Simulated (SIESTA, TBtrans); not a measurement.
# Green-function transport: 13 atomic layers of ZnSe(001), Se-terminated, between Pd(100) leads (relaxed at zero bias, lead layers held)

Which level of theory is enough for the transmission of 13 atomic layers of ZnSe(001), Se-terminated, between Pd(100) leads (relaxed at zero bias, lead layers held)? The current runs along the third cell vector; the first and last atoms are layers of the leads.

Method: PBE, numerical atomic orbitals (DZP), PseudoDojo norm-conserving files converted to PSML; other levels are named step by step, in the first sound run; inputs show where later runs differ, in SIESTA 5.4.2 and TBtrans 5.4.2.

Most raw output is cut from this account.

In doubt: a PseudoDojo file used here is known to give poor structures and forces, which bears on pressures, cells, forces and phonons.

## 1. Starting point

The cell holds 39 atoms: 26 Pd, 7 Se and 6 Zn. Cell: a = 3.940 Å, b = 3.940 Å, c = 44.918 Å, α = 90.0°, β = 90.0°, γ = 90.0°. Regions: left electrode layer, 8 atoms (8 Pd); scattering region, 23 atoms (10 Pd, 7 Se and 6 Zn); right electrode layer, 8 atoms (8 Pd). The structure's axis is c.

## 2. Relaxing the channel

The cell was put together by a script, and a conductance hangs on how the channel binds, so the channel relaxes first, in a cell of fixed length. The input lists the atoms that are held; the electrode layers are among them, since they must match the electrode run.

RELAX.fdf

```
SystemLabel RELAX
NumberOfAtoms 39
NumberOfSpecies 3
%block ChemicalSpeciesLabel
  1 46 Pd
  2 34 Se
  3 30 Zn
%endblock ChemicalSpeciesLabel
LatticeConstant 1.0 Ang
%block LatticeVectors
  3.940000 0.000000 0.000000
  0.000000 3.940000 0.000000
  0.000000 0.000000 44.918038
%endblock LatticeVectors
AtomicCoordinatesFormat Ang
%block AtomicCoordinatesAndAtomicSpecies
  0.000000 0.000000 0.985000 1
  1.970000 1.970000 0.985000 1
  1.970000 0.000000 2.955000 1
  0.000000 1.970000 2.955000 1
  0.000000 0.000000 4.925000 1
  1.970000 1.970000 4.925000 1
  1.970000 0.000000 6.895000 1
  0.000000 1.970000 6.895000 1
  0.000000 0.000000 8.865000 1
  1.970000 1.970000 8.865000 1
  1.970000 0.000000 10.835000 1
  0.000000 1.970000 10.835000 1
  0.000000 0.000000 12.637221 2
  1.970000 0.000000 14.110021 3
  1.970000 1.970000 15.582820 2
  0.000000 1.970000 17.055620 3
  0.000000 0.000000 18.528420 2
  1.970000 0.000000 20.001219 3
  1.970000 1.970000 21.474019 2
  0.000000 1.970000 22.946819 3
  0.000000 0.000000 24.419618 2
  1.970000 0.000000 25.892418 3
  1.970000 1.970000 27.365218 2
  0.000000 1.970000 28.838017 3
  0.000000 0.000000 30.310817 2
  1.970000 0.000000 32.113038 1
  0.000000 1.970000 32.113038 1
  0.000000 0.000000 34.083038 1
  1.970000 1.970000 34.083038 1
  1.970000 0.000000 36.053038 1
  0.000000 1.970000 36.053038 1
  0.000000 0.000000 38.023038 1
  1.970000 1.970000 38.023038 1
  1.970000 0.000000 39.993038 1
  0.000000 1.970000 39.993038 1
  0.000000 0.000000 41.963038 1
  1.970000 1.970000 41.963038 1
  1.970000 0.000000 43.933038 1
  0.000000 1.970000 43.933038 1
%endblock AtomicCoordinatesAndAtomicSpecies
XC.Functional GGA
XC.Authors PBE
PAO.BasisSize DZP
PAO.EnergyShift 0.01 Ry
PAO.SplitNorm 0.15
Mesh.Cutoff 200 Ry
ElectronicTemperature 1200 K
Spin non-polarized
MaxSCFIterations 100
SCF.MustConverge false
SCF.DM.Tolerance 0.001
SCF.H.Tolerance 0.01 eV
SCF.Mixer.Method Pulay
SCF.Mixer.Weight 0.1
SCF.Mixer.History 8
WriteMullikenPop 1
%block kgrid.MonkhorstPack
  4 0 0 0.0
  0 4 0 0.0
  0 0 1 0.0
%endblock kgrid.MonkhorstPack
Diag.ParallelOverK true
MD.TypeOfRun Broyden
MD.Steps 14
MD.MaxForceTol 0.1 eV/Ang
MD.MaxDispl 0.15 Ang
Geometry.Must.Converge false
WriteForces true
WriteMDXmol true
%block Geometry.Constraints
  atom [1 -- 8]
  atom [32 -- 39]
%endblock Geometry.Constraints
```

Command:

```sh
> OMP_NUM_THREADS=1 mpirun -n 4 siesta RELAX.fdf > relax.out
```

Wall time 14 min (4 MPI ranks of Arm Neoverse V1, shared host); peak memory 1.4 GiB.

Step by step:

| step | energy less that of the first step (eV) |
| --- | --- |
| 1 | 0.0000 |
| 2 | -0.0364 |
| 3 | -0.1355 |
| 4 | -0.1337 |

The atoms that moved most (Å):

| atom | dx | dy | dz | length |
| --- | --- | --- | --- | --- |
| Pd11 | 0.000 | 0.000 | -0.083 | 0.083 |
| Pd27 | 0.000 | 0.000 | 0.083 | 0.083 |
| Pd12 | 0.000 | 0.000 | 0.080 | 0.080 |
| Pd26 | 0.000 | 0.000 | -0.080 | 0.080 |
| Pd10 | 0.000 | 0.000 | -0.040 | 0.040 |
| Pd29 | 0.000 | 0.000 | 0.040 | 0.040 |
| Se13 | 0.000 | 0.000 | -0.036 | 0.036 |
| Se25 | 0.000 | 0.000 | 0.035 | 0.035 |

The relaxed structure:

```xyz
39
Lattice="3.9400 0.0000 0.0000 0.0000 3.9400 0.0000 0.0000 0.0000 44.9180" Properties=species:S:1:pos:R:3 pbc="T T T"
Pd    0.0000    0.0000    0.9850
Pd    1.9700    1.9700    0.9850
Pd    1.9700    0.0000    2.9550
Pd    0.0000    1.9700    2.9550
Pd    0.0000    0.0000    4.9250
Pd    1.9700    1.9700    4.9250
Pd    1.9700    0.0000    6.8950
Pd    0.0000    1.9700    6.8950
Pd    0.0000    0.0000    8.8865
Pd    1.9700    1.9700    8.8249
Pd    1.9700    0.0000   10.7523
Pd    0.0000    1.9700   10.9154
Se    0.0000    0.0000   12.6013
Zn    1.9700    0.0000   14.1202
Se    1.9700    1.9700   15.5922
Zn    0.0000    1.9700   17.0624
Se    0.0000    0.0000   18.5310
Zn    1.9700    0.0000   20.0027
Se    1.9700    1.9700   21.4745
Zn    0.0000    1.9700   22.9468
Se    0.0000    0.0000   24.4168
Zn    1.9700    0.0000   25.8863
Se    1.9700    1.9700   27.3561
Zn    0.0000    1.9700   28.8273
Se    0.0000    0.0000   30.3458
Pd    1.9700    0.0000   32.0329
Pd    0.0000    1.9700   32.1957
Pd    0.0000    0.0000   34.0606
Pd    1.9700    1.9700   34.1230
Pd    1.9700    0.0000   36.0570
Pd    0.0000    1.9700   36.0504
Pd    0.0000    0.0000   38.0230
Pd    1.9700    1.9700   38.0230
Pd    1.9700    0.0000   39.9930
Pd    0.0000    1.9700   39.9930
Pd    0.0000    0.0000   41.9630
Pd    1.9700    1.9700   41.9630
Pd    1.9700    0.0000   43.9330
Pd    0.0000    1.9700   43.9330
```

Numbers from this step:

```yaml
free_energy: -153039.2362 eV
fermi_energy: -4.049 eV
orbitals: 734
largest_force_component_on_a_free_atom: 0.07558 eV/Å
geometry_steps: 5
```

The path lists 4 of the run's 5 geometries; the energy of the last one is missing from the table. From the first geometry to the last the energy changes by -0.144 eV.

## 3. Bulk run of the lead

This step: PBE, numerical atomic orbitals (DZP), PseudoDojo norm-conserving files converted to PSML; periodic bulk run (SIESTA 5.4.2).

System of this step: principal layer of the lead. The cell holds 8 atoms: 8 Pd. Cell: a = 3.940 Å, b = 3.940 Å, c = 7.880 Å, α = 90.0°, β = 90.0°, γ = 90.0°. The structure's axis is c.

First the electrode alone: a periodic run of one principal layer, saved for the self-energies. Its Fermi level is the reference for all that follows.

ELEC.fdf

```
SystemLabel ELEC
NumberOfAtoms 8
NumberOfSpecies 3
%block ChemicalSpeciesLabel
  1 46 Pd
  2 34 Se
  3 30 Zn
%endblock ChemicalSpeciesLabel
LatticeConstant 1.0 Ang
%block LatticeVectors
  3.940000 0.000000 0.000000
  0.000000 3.940000 0.000000
  0.000000 0.000000 7.880000
%endblock LatticeVectors
AtomicCoordinatesFormat Ang
%block AtomicCoordinatesAndAtomicSpecies
  0.000000 0.000000 0.985000 1
  1.970000 1.970000 0.985000 1
  1.970000 0.000000 2.955000 1
  0.000000 1.970000 2.955000 1
  0.000000 0.000000 4.925000 1
  1.970000 1.970000 4.925000 1
  1.970000 0.000000 6.895000 1
  0.000000 1.970000 6.895000 1
%endblock AtomicCoordinatesAndAtomicSpecies
XC.Functional GGA
XC.Authors PBE
PAO.BasisSize DZP
PAO.EnergyShift 0.01 Ry
PAO.SplitNorm 0.15
Mesh.Cutoff 300 Ry
ElectronicTemperature 300 K
Spin non-polarized
MaxSCFIterations 200
SCF.MustConverge true
SCF.DM.Tolerance 0.0001
SCF.H.Tolerance 0.001 eV
SCF.Mixer.Method Pulay
SCF.Mixer.Weight 0.05
SCF.Mixer.History 10
WriteMullikenPop 1
%block kgrid.MonkhorstPack
  8 0 0 0.0
  0 8 0 0.0
  0 0 12 0.0
%endblock kgrid.MonkhorstPack
Diag.ParallelOverK true
TS.HS.Save true
TS.DE.Save true
```

Command:

```sh
> OMP_NUM_THREADS=1 mpirun -n 4 siesta ELEC.fdf > periodic.lead.out
```

It took 32 s on 4 MPI ranks; peak memory 0.89 GiB.

This step gave:

* free energy: -29486.8948 eV
* Fermi energy: -5.536 eV
* orbitals: 152
* largest coupling past the next principal layer: 0 eV

SIESTA lists orbital radii in bohr. The longest on the lead's atoms, 7.50 bohr, is 3.97 Å, so two such orbitals overlap up to 7.94 Å; the nearest atoms of layers two apart are 10.05 Å apart. The projectors of the pseudopotentials let the Hamiltonian reach a little farther than the overlap.

The open system couples each principal layer to its neighbours alone. The stored Hamiltonian has no element past the next layer.

## 4. The junction at zero bias, case PBE, DZP, periodic

This step: PBE, numerical atomic orbitals (DZP), PseudoDojo norm-conserving files converted to PSML; periodic run of the junction (SIESTA 5.4.2).

System of this step: 13 atomic layers of ZnSe(001), Se-terminated, between Pd(100) leads as built, then relaxed. The cell holds 39 atoms: 26 Pd, 7 Se and 6 Zn. Its edges and angles: a = 3.940 Å, b = 3.940 Å, c = 44.918 Å, α = 90.0°, β = 90.0°, γ = 90.0°. Regions: left electrode layer, 8 atoms (8 Pd); scattering region, 23 atoms (10 Pd, 7 Se and 6 Zn); right electrode layer, 8 atoms (8 Pd). The structure's axis is c.

The junction runs as a periodic cell, and its Hamiltonian is saved for the transmission.

DEV.fdf

```
SystemLabel DEV
NumberOfAtoms 39
NumberOfSpecies 3
%block ChemicalSpeciesLabel
  1 46 Pd
  2 34 Se
  3 30 Zn
%endblock ChemicalSpeciesLabel
LatticeConstant 1.0 Ang
%block LatticeVectors
  3.940000 0.000000 0.000000
  0.000000 3.940000 0.000000
  0.000000 0.000000 44.918038
%endblock LatticeVectors
AtomicCoordinatesFormat Ang
%block AtomicCoordinatesAndAtomicSpecies
  0.000000 0.000000 0.985000 1
  1.970000 1.970000 0.985000 1
  1.970000 0.000000 2.955000 1
  0.000000 1.970000 2.955000 1
  0.000000 0.000000 4.925000 1
  1.970000 1.970000 4.925000 1
  1.970000 0.000000 6.895000 1
  0.000000 1.970000 6.895000 1
  -0.000000 0.000000 8.886519 1
  1.970000 1.970000 8.824950 1
  1.970000 0.000000 10.752257 1
  0.000000 1.970000 10.915429 1
  -0.000000 -0.000000 12.601338 2
  1.970000 -0.000000 14.120191 3
  1.970000 1.970000 15.592176 2
  -0.000000 1.970000 17.062376 3
  -0.000000 0.000000 18.531033 2
  1.970000 -0.000000 20.002715 3
  1.970000 1.970000 21.474487 2
  0.000000 1.970000 22.946836 3
  0.000000 0.000000 24.416756 2
  1.970000 -0.000000 25.886268 3
  1.970000 1.970000 27.356105 2
  -0.000000 1.970000 28.827256 3
  0.000000 -0.000000 30.345772 2
  1.970000 -0.000000 32.032922 1
  0.000000 1.970000 32.195692 1
  0.000000 0.000000 34.060586 1
  1.970000 1.970000 34.123034 1
  1.970000 -0.000000 36.056996 1
  -0.000000 1.970000 36.050373 1
  0.000000 0.000000 38.023038 1
  1.970000 1.970000 38.023038 1
  1.970000 0.000000 39.993038 1
  0.000000 1.970000 39.993038 1
  0.000000 0.000000 41.963038 1
  1.970000 1.970000 41.963038 1
  1.970000 0.000000 43.933038 1
  0.000000 1.970000 43.933038 1
%endblock AtomicCoordinatesAndAtomicSpecies
XC.Functional GGA
XC.Authors PBE
PAO.BasisSize DZP
PAO.EnergyShift 0.01 Ry
PAO.SplitNorm 0.15
Mesh.Cutoff 300 Ry
ElectronicTemperature 300 K
Spin non-polarized
MaxSCFIterations 200
SCF.MustConverge true
SCF.DM.Tolerance 0.0001
SCF.H.Tolerance 0.001 eV
SCF.Mixer.Method Pulay
SCF.Mixer.Weight 0.05
SCF.Mixer.History 10
WriteMullikenPop 1
%block kgrid.MonkhorstPack
  8 0 0 0.0
  0 8 0 0.0
  0 0 2 0.0
%endblock kgrid.MonkhorstPack
%block TS.Elecs
  Left
  Right
%endblock TS.Elecs
%block TS.Elec.Left
  HS ELEC.TSHS
  DM-init bulk
  chemical-potential Left
  semi-inf-direction -A3
  electrode-position 1
  bulk true
  Eta 0.0001 eV
  Out-of-core false
  tbt.Out-of-core false
%endblock TS.Elec.Left
%block TS.Elec.Right
  HS ELEC.TSHS
  DM-init bulk
  chemical-potential Right
  semi-inf-direction +A3
  electrode-position end -1
  bulk true
  Eta 0.0001 eV
  Out-of-core false
  tbt.Out-of-core false
%endblock TS.Elec.Right
%block TS.ChemPots
  Left
  Right
%endblock TS.ChemPots
%block TS.ChemPot.Left
  mu V/2
  contour.eq
    begin
      C-Left
      T-Left
    end
%endblock TS.ChemPot.Left
%block TS.Contour.C-Left
  part circle
  from -150.0 eV + V/2 to -10 kT + V/2
  points 40
  method g-legendre
%endblock TS.Contour.C-Left
%block TS.Contour.T-Left
  part tail
  from prev to inf
  points 10
  method g-fermi
%endblock TS.Contour.T-Left
%block TS.ChemPot.Right
  mu -V/2
  contour.eq
    begin
      C-Right
      T-Right
    end
%endblock TS.ChemPot.Right
%block TS.Contour.C-Right
  part circle
  from -150.0 eV - V/2 to -10 kT - V/2
  points 40
  method g-legendre
%endblock TS.Contour.C-Right
%block TS.Contour.T-Right
  part tail
  from prev to inf
  points 10
  method g-fermi
%endblock TS.Contour.T-Right
TS.Elecs.Neglect.Principal true
TS.Contours.Eq.Pole 2.5 eV
%block TS.Contours.nEq
  neq
%endblock TS.Contours.nEq
%block TS.Contour.nEq.neq
  part line
  from -|V|/2 - 5 kT to |V|/2 + 5 kT
  delta 0.02 eV
  method mid-rule
%endblock TS.Contour.nEq.neq
Diag.ParallelOverK true
SaveElectrostaticPotential true
DM.UseSaveDM true
SolutionMethod diagon
TS.HS.Save true
```

Command:

```sh
> OMP_NUM_THREADS=1 mpirun -n 4 siesta DEV.fdf > periodic.scf0.out
```

Run time: 28 min. Hardware: 4 MPI ranks; peak memory 1.7 GiB.

Numbers from this step:

- free energy: -153038.2502 eV
- Fermi energy: -4.061 eV
- orbitals: 734
- lead step: -0.003429 eV

This run is periodic; the leads' self-energies come in only at the next step. Counted from each run's Fermi level, the end layer's on-site energies lie 0.0034 eV from those of the bulk electrode, a small step on average.

## 5. T(E) at 0 V, case PBE, DZP, periodic

This step: PBE, numerical atomic orbitals (DZP), PseudoDojo norm-conserving files converted to PSML; Hamiltonian of the periodic cell between leads' self-energies (TBtrans 5.4.2).

With the Hamiltonian fixed, the transmission follows on an energy grid along the real axis; no further self-consistency is needed.

TBT.fdf

```
TS.Voltage 0 eV
TBT.HS DEV.TSHS
%block TBT.k
  14 0 0 0.0
  0 14 0 0.0
  0 0 1 0.0
%endblock TBT.k
%block TBT.Contour.line
  from -1.02 eV to 1.02 eV
  delta 0.04 eV
  method mid-rule
%endblock TBT.Contour.line
TBT.T.Bulk true
TBT.DOS.Gf true
TBT.T.Eig 0
TBT.Elecs.Eta 0.0001 eV
%include DEV.fdf
```

Command:

```sh
> OMP_NUM_THREADS=1 mpirun -n 4 tbtrans TBT.fdf > periodic.tbt0.out
```

Wall time 8.2 min (4 MPI ranks); peak memory 0.24 GiB.

Numbers from this step:

```yaml
transmission_at_the_fermi_level: 0.002000
open_channels_of_the_lead: 3.163
conductance: 0.002162 G₀
conductance_per_area: 1.08e12 S/m²
```

One spin. The transmission by energy, zero at the Fermi level:

| energy (eV) | transmission |
| --- | --- |
| -1.000 | 9.3e-4 |
| -0.960 | 8.8e-4 |
| -0.880 | 8.2e-4 |
| -0.840 | 7.8e-4 |
| -0.800 | 7.6e-4 |
| -0.720 | 7.7e-4 |
| -0.680 | 7.8e-4 |
| -0.640 | 7.9e-4 |
| -0.560 | 8.1e-4 |
| -0.520 | 8.1e-4 |
| -0.440 | 8.6e-4 |
| -0.400 | 9.5e-4 |
| -0.360 | 0.00101 |
| -0.280 | 0.00118 |
| -0.240 | 0.00132 |
| -0.200 | 0.00132 |
| -0.120 | 0.00186 |
| -0.080 | 0.00204 |
| -0.040 | 0.00194 |
| 0.000 | 0.00200 |
| 0.040 | 0.00198 |
| 0.080 | 0.00483 |
| 0.120 | 0.00236 |
| 0.200 | 0.00129 |
| 0.240 | 0.00316 |
| 0.280 | 0.00102 |
| 0.360 | 0.00153 |
| 0.400 | 0.00187 |
| 0.440 | 0.00239 |
| 0.520 | 0.00347 |
| 0.560 | 0.00430 |
| 0.640 | 0.00628 |
| 0.680 | 0.00727 |
| 0.720 | 0.00821 |
| 0.800 | 0.0106 |
| 0.840 | 0.0127 |
| 0.880 | 0.0157 |
| 0.960 | 0.0234 |
| 1.000 | 0.0257 |

At the mean Fermi level; k in fractions of b1, b2. Transmission by k, the first 40 of 100 rows:

| k1 | k2 | weight | t |
| --- | --- | --- | --- |
| -0.4286 | 0 | 0.0102 | 6.42e-4 |
| -0.3571 | 0 | 0.0102 | 3.88e-4 |
| -0.2857 | 0 | 0.0102 | 6.51e-5 |
| -0.2143 | 0 | 0.0102 | 9.38e-4 |
| -0.1429 | 0 | 0.0102 | 0.003695 |
| -0.07143 | 0 | 0.0102 | 0.05561 |
| 0 | 0 | 0.005102 | 0.06275 |
| 0.5 | 0 | 0.005102 | 5.88e-4 |
| -0.4286 | 0.07143 | 0.0102 | 4.10e-4 |
| -0.3571 | 0.07143 | 0.0102 | 7.29e-5 |
| -0.2857 | 0.07143 | 0.0102 | 6.23e-5 |
| -0.2143 | 0.07143 | 0.0102 | 0.001415 |
| -0.1429 | 0.07143 | 0.0102 | 2.75e-4 |
| -0.07143 | 0.07143 | 0.0102 | 0.01412 |
| 0 | 0.07143 | 0.0102 | 0.05741 |
| 0.07143 | 0.07143 | 0.0102 | 0.01412 |
| 0.1429 | 0.07143 | 0.0102 | 2.75e-4 |
| 0.2143 | 0.07143 | 0.0102 | 0.001415 |
| 0.2857 | 0.07143 | 0.0102 | 6.23e-5 |
| 0.3571 | 0.07143 | 0.0102 | 7.29e-5 |
| 0.4286 | 0.07143 | 0.0102 | 4.10e-4 |
| 0.5 | 0.07143 | 0.0102 | 3.58e-4 |
| -0.4286 | 0.1429 | 0.0102 | 3.53e-5 |
| -0.3571 | 0.1429 | 0.0102 | 3.18e-5 |
| -0.2857 | 0.1429 | 0.0102 | 3.28e-5 |
| -0.2143 | 0.1429 | 0.0102 | 1.26e-4 |
| -0.1429 | 0.1429 | 0.0102 | 1.95e-4 |
| -0.07143 | 0.1429 | 0.0102 | 3.16e-4 |
| 0 | 0.1429 | 0.0102 | 0.003542 |
| 0.07143 | 0.1429 | 0.0102 | 3.16e-4 |
| 0.1429 | 0.1429 | 0.0102 | 1.95e-4 |
| 0.2143 | 0.1429 | 0.0102 | 1.26e-4 |
| 0.2857 | 0.1429 | 0.0102 | 3.28e-5 |
| 0.3571 | 0.1429 | 0.0102 | 3.18e-5 |
| 0.4286 | 0.1429 | 0.0102 | 3.53e-5 |
| 0.5 | 0.1429 | 0.0102 | 1.56e-5 |
| -0.4286 | 0.2143 | 0.0102 | 6.43e-6 |
| -0.3571 | 0.2143 | 0.0102 | 1.65e-7 |
| -0.2857 | 0.2143 | 0.0102 | 1.71e-5 |
| -0.2143 | 0.2143 | 0.0102 | 3.02e-5 |

Mulliken DOS an atom, one spin over height of the atomic layer and energy from the Fermi level.

Ten even steps from '_' (0.00 states/eV) to '@' (1.72 states/eV), each cell a mean:
```
____________________________________
..__________________________________
____________________________________
____________________________________
____________________________________
..__________________________________
....::______________________::....__
____________________________________
--::::______________________::::==**
==--..______________________..----==
**==..______________________..==++**
##++..______________________..++**%%
@@++..______________________..++%%@@
%%++..______________________..++##%%
##++..______________________..++****
**==..______________________..==**++
**==..______________________..==++++
**==..______________________..==++==
++++..______________________..++++==
**++..______________________..++++++
++++__________________________++++==
++++__________________________++++++
```
Columns: height of the atomic layer (Å) from 8.86 to 36.1 (not evenly spaced); rows upwards: energy from the Fermi level (eV) from -1 to 1.

One spin. Table of open channels of the lead by energy, zero at the Fermi level:

| energy (eV) | open channels of the lead |
| --- | --- |
| -1.000 | 4.45 |
| -0.920 | 4.53 |
| -0.880 | 4.36 |
| -0.800 | 4.30 |
| -0.720 | 4.36 |
| -0.640 | 4.51 |
| -0.600 | 4.65 |
| -0.520 | 4.45 |
| -0.440 | 4.55 |
| -0.360 | 4.65 |
| -0.320 | 4.73 |
| -0.240 | 4.61 |
| -0.160 | 4.95 |
| -0.120 | 4.61 |
| -0.040 | 3.65 |
| 0.000 | 3.16 |
| 0.040 | 2.69 |
| 0.120 | 1.98 |
| 0.160 | 1.98 |
| 0.240 | 1.47 |
| 0.320 | 1.19 |
| 0.360 | 1.19 |
| 0.440 | 1.31 |
| 0.520 | 1.31 |
| 0.600 | 1.29 |
| 0.640 | 1.33 |
| 0.720 | 1.33 |
| 0.800 | 1.33 |
| 0.880 | 1.45 |
| 0.920 | 1.45 |
| 1.000 | 1.45 |

One spin; device region. Table of density of states, device by energy, zero at the Fermi level; read off at these points:

energy (eV), density of states, device (states/eV) and a bar:
```
   -1.000       10.0 ###################
   -0.920        9.8 ##################
   -0.880        9.4 ##################
   -0.800       11.9 #######################
   -0.720        9.1 #################
   -0.640        9.3 #################
   -0.600        9.6 ##################
   -0.520        9.6 ##################
   -0.440       10.3 ####################
   -0.360       11.0 #####################
   -0.320       11.5 ######################
   -0.240       12.7 #########################
   -0.160       15.1 ##############################
   -0.120       14.0 ############################
   -0.040       12.5 ########################
    0.000       11.0 #####################
    0.040       11.5 ######################
    0.120        6.5 ###########
    0.160        6.9 ############
    0.200       14.2 ############################
    0.240        4.2 ######
    0.320        1.7 #
    0.360        2.1 ##
    0.400        3.3 ####
    0.440        3.3 ####
    0.520        1.6 #
    0.600        1.4 
    0.640        1.3 
    0.720        1.3 
    0.800        1.3 
    0.880        1.5 #
    0.920        1.5 #
    1.000        1.5
```

The conductance is 0.00216 G0. By hand: With G0 = 2e²/h = 77.48 µS, G = 0.00216 × 77.48 µS = 0.168 µS, a resistance of 5.97 MΩ a cell. Per area that is a resistance of 0.927 Ω µm². The largest transmission lies at normal incidence, 0.063.

(Continued in part 2 of 2.)

[Logs are printed without paths, hosts, clocks, repeated set-up lines and the standing remarks that a program may print on its own settings, such as how far it seeks lower states.]

[Hosts, paths, dates, database ids (printed as entryN), source tags and the programs' standing remarks are cut or masked in the printed files.]
